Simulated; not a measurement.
# MgBrF (1T monolayer (Janus)): band edges against the vacuum level, part 2 of 2

Wanted: ionisation potential and electron affinity of MgBrF (1T monolayer (Janus)) from density functionals and G0W0.

Density functionals and G0W0, plane waves, PAW, Coulomb interaction cut off across the vacuum. Known limits of the many-body steps: not at the basis limit; coarse mesh for a sheet; no spin-orbit coupling.

So far. Step 4 (PBE0, 6×6×1 mesh): The gap stands +1.96 eV against LDA. Step 5 (G0W0@LDA, 73 bands, 6×6×1 mesh): The gap on the mesh goes from 2.51 eV to 5.38 eV, a correction of +2.86 eV. Between the two edge states, bare exchange in place of the xc potential would open the gap by 7.24 eV, and correlation takes back 4.37 eV.

### 6. G0W0@LDA, 186 bands, 6×6×1 mesh

Level of this step: G0W0 on LDA, plane waves, PAW.

Bands and screening cutoff are moved together, since each hides the error of the other.

input.yaml

```yaml
crystal:
  lattice:
    - [3.4137877791, 0.0, 0.0]
    - [-1.7068938896, 2.9564269398, 0.0]
    - [0.0, 0.0, 28.0]
  atoms:
    - { symbol: Mg, position: [0.0, 0.0, 0.5146408325] }
    - { symbol: F, position: [0.3333333333, 0.6666666667, 0.5432973803] }
    - { symbol: Br, position: [0.6666666667, 0.3333333333, 0.4567026197] }
  periodic: [true, true, false]
kpoints:
  mp_grid: { grid: [6, 6, 1] }
hamiltonian:
  xc: lda
scf:
  occupations: { method: fixed }
gw:
  n_empty_bands: 174
  ecut_chi: 42.0
  qp_bands: [v2, c2]
  qp_kpoints: band_edges
  screening: { model: contour_deformation }
```

Command:

```console
> dft run input.yaml --threads 4 --pin off --max-ram 13824MiB --backend cpu --events-out ev --progress --plain --runs-dir out
```

Numbers of over 12 decimals in the logs are rounded to 6 here.

The log of the run:

```text
[...]
Crystal: 3 atoms, lattice volume = 282.593 Å³
Basis set: ecut = 420 eV, 5517 PW (Γ)
Bands: 16, of which v1, the nominal top of the filled ones, is band 12 counted from 1 (11 counted from 0)
Symmetry: 6 space group operations
[...]
k-points: 7 of 36 (time reversal used)
[...]
1    14     -0.2884    -0.9638    -0.6874    -2.0143  0.9552     0.0747     0.0746  root
[...]
5    11     -7.7476   -20.2565     2.3197   -16.3874  0.8213    -9.3324    -9.2970  root
     5    12     -7.5464   -19.8324     2.3692   -16.0153  0.8154    -9.0297    -8.9943  root
     5    13     -0.1599    -6.5766    -2.7563   -11.4082  0.8632     1.9829     1.9153  root
     5    14      0.9675    -5.4032    -2.7207   -10.0021  0.8632     2.8923     2.8456  root
[key lines of the parts left out:]
SCF converged after 8 iterations
Free energy (F): -5393.262800 eV
Fermi energy:    -5.732302 eV
```

The job ended after 33 s (4 threads of Arm Neoverse V1, shared host; peak memory 1.4 GiB; 2.1 min of CPU time).

This step gave:

| Property | Result |
| --- | --- |
| bands summed | 186 |
| plane waves in the screening matrix | 167 |
| G0W0 gap on the mesh | 5.418 eV |
| k of the valence top | 0, 0, 0 |
| k of the conduction bottom | 0, 0, 0 |
| starting gap on the mesh | 2.515 eV |
| least direct G0W0 gap on the computed points | 5.418 eV |

Against the run with 6×6×1 mesh, 61 empty bands, screening to 21 eV, the gap moves by +0.04 eV.

### 7. G0W0@LDA, 387 bands, 6×6×1 mesh

input.yaml, as its differences from that of step 6:

```diff
@@ -16,5 +16,6 @@
   occupations: { method: fixed }
+  convergence: { dr2_threshold: 1.0e-10 }
 gw:
-  n_empty_bands: 174
-  ecut_chi: 42.0
+  n_empty_bands: 375
+  ecut_chi: 70.0
   qp_bands: [v2, c2]
```

The log of the run:

```text
[...]
Crystal: 3 atoms, lattice volume = 282.593 Å³
Basis set: ecut = 420 eV, 5517 PW (Γ)
Bands: 16, of which v1, the nominal top of the filled ones, is band 12 counted from 1 (11 counted from 0)
Symmetry: 6 space group operations
[...]
k-points: 7 of 36 (time reversal used)
[...]
1    14     -0.2905    -0.9618    -0.7011    -2.0124  0.9551     0.0591     0.0590  root
[...]
5    11     -7.7477   -20.2565     2.1693   -16.3874  0.8148    -9.4916    -9.4475  root
     5    12     -7.5464   -19.8325     2.1770   -16.0153  0.8111    -9.2325    -9.1866  root
     5    13     -0.1599    -6.5765    -2.8527   -11.4080  0.8605     1.8753     1.8188  root
     5    14      0.9674    -5.4030    -2.8176   -10.0016  0.8610     2.7884     2.7485  root
[key lines of the parts left out:]
SCF converged after 10 iterations
Free energy (F): -5393.262800 eV
Fermi energy:    -5.732340 eV
```

Elapsed: 2.2 min, on 4 threads; peak memory 3.1 GiB; 8.3 min of CPU time.

This step gave:

- bands summed: 387
- plane waves in the screening matrix: 381
- G0W0 gap on the mesh: 5.604 eV
- k of the valence top: 0, 0, 0
- k of the conduction bottom: 0, 0, 0
- starting gap on the mesh: 2.515 eV
- least direct G0W0 gap on the computed points: 5.604 eV

Against the run with 6×6×1 mesh, 174 empty bands, screening to 42 eV, the gap moves by +0.19 eV.

### 8. G0W0@LDA, 702 bands, 6×6×1 mesh

input.yaml, as its differences from that of step 7:

```diff
@@ -16,6 +16,5 @@
   occupations: { method: fixed }
-  convergence: { dr2_threshold: 1.0e-10 }
 gw:
-  n_empty_bands: 375
-  ecut_chi: 70.0
+  n_empty_bands: 690
+  ecut_chi: 105.0
   qp_bands: [v2, c2]
```

The log of the run:

```text
[...]
Crystal: 3 atoms, lattice volume = 282.593 Å³
Basis set: ecut = 420 eV, 5517 PW (Γ)
Bands: 16, of which v1, the nominal top of the filled ones, is band 12 counted from 1 (11 counted from 0)
Symmetry: 6 space group operations
[...]
k-points: 7 of 36 (time reversal used)
[...]
1    14     -0.2884    -0.9638    -0.7096    -2.0143  0.9550     0.0525     0.0524  root
[...]
5    11     -7.7476   -20.2565     2.0003   -16.3874  0.8120    -9.6728    -9.6164  root
     5    12     -7.5464   -19.8324     2.0043   -16.0153  0.8086    -9.4154    -9.3592  root
     5    13     -0.1599    -6.5766    -2.9022   -11.4082  0.8595     1.8208     1.7695  root
     5    14      0.9675    -5.4032    -2.8716   -10.0021  0.8604     2.7314     2.6947  root
[key lines of the parts left out:]
SCF converged after 8 iterations
Free energy (F): -5393.262800 eV
Fermi energy:    -5.732302 eV
```

The job ended after 8.6 min (4 threads; peak memory 6.5 GiB).

This step gave:

| Quantity | Value |
| --- | --- |
| bands summed | 702 |
| plane waves in the screening matrix | 665 |
| G0W0 gap on the mesh | 5.814 eV |
| k of the valence top | 0, 0, 0 |
| k of the conduction bottom | 0, 0, 0 |
| starting gap on the mesh | 2.515 eV |
| least direct G0W0 gap on the computed points | 5.814 eV |

Against the run with 6×6×1 mesh, 375 empty bands, screening to 70 eV, the gap moves by +0.21 eV.

### 9. Edges on one scale

Energies in eV below the vacuum level of the top face. Times are wall times on 4 threads of Arm Neoverse V1, shared host, good to a factor of about two.

```csv
level,mesh,ionisation potential,electron affinity,difference,time
LDA,6×6×1,4.92,2.41,2.51,3 s
HSE06,6×6×1,5.29,1.52,3.77,50 s
PBE0,6×6×1,5.66,1.18,4.48,54 s
"G0W0@LDA, 73 bands",6×6×1,5.92,0.54,5.38,11 s
"G0W0@LDA, 186 bands",6×6×1,6.11,0.69,5.42,33 s
"G0W0@LDA, 387 bands",6×6×1,6.37,0.77,5.60,2.2 min
"G0W0@LDA, 702 bands",6×6×1,6.60,0.79,5.81,8.6 min
```

### 10. Summary of results

```
LDA                                           : IP 4.92 eV, EA 2.41 eV
HSE06                                         : IP 5.29 eV, EA 1.52 eV
PBE0                                          : IP 5.66 eV, EA 1.18 eV
G0W0@LDA, 702 bands (short of the band limit) : IP 6.60 eV, EA 0.79 eV
estimated G0W0 limit                          : IP 6.89 eV, EA 0.81 eV
known limits                                  : not at the basis limit; coarse mesh for a sheet; no spin-orbit coupling
```

In words: From 73 to 702 bands the ionisation potential grows by +0.68 eV while the gap changes by +0.43 eV. A line in one over the bands estimates limits of 6.89 eV and 0.81 eV; the pair below gives 6.61 eV for the first, so the estimate is still climbing and is likely low. Against LDA, G0W0 at that limit moves the valence edge by −1.96 eV and the conduction edge by +1.59 eV. The sheet has a dipole: the vacuum levels of its two faces differ (by 1.62 eV in one of the runs), so the bottom face's values shift. Absolute G0W0 levels, the valence edge above all, usually converge more slowly with bands than the gap, and all values hold for this one mesh. The mesh in the plane is coarse for a sheet; gap and any exciton binding can still move on denser ones. The many-body steps are scalar-relativistic: spin-orbit coupling is not in them.

[Paths, hosts, dates, memory and timing lines, banners, echoed tables and standing remarks are left out of the program output.]

[Logs are printed without paths, hosts, clocks, repeated set-up lines and the standing remarks that a program may print on its own settings, such as how far it seeks lower states.]

[Runs of the session that timed out or met a known fault of the program may be left out.]

[Cells called generated may have been cut or substituted from an entry of the Crystallography Open Database or the Materials Project.]

[Hosts, paths, dates, database ids (printed as entryN), source tags and the programs' standing remarks are cut or masked in the printed files.]
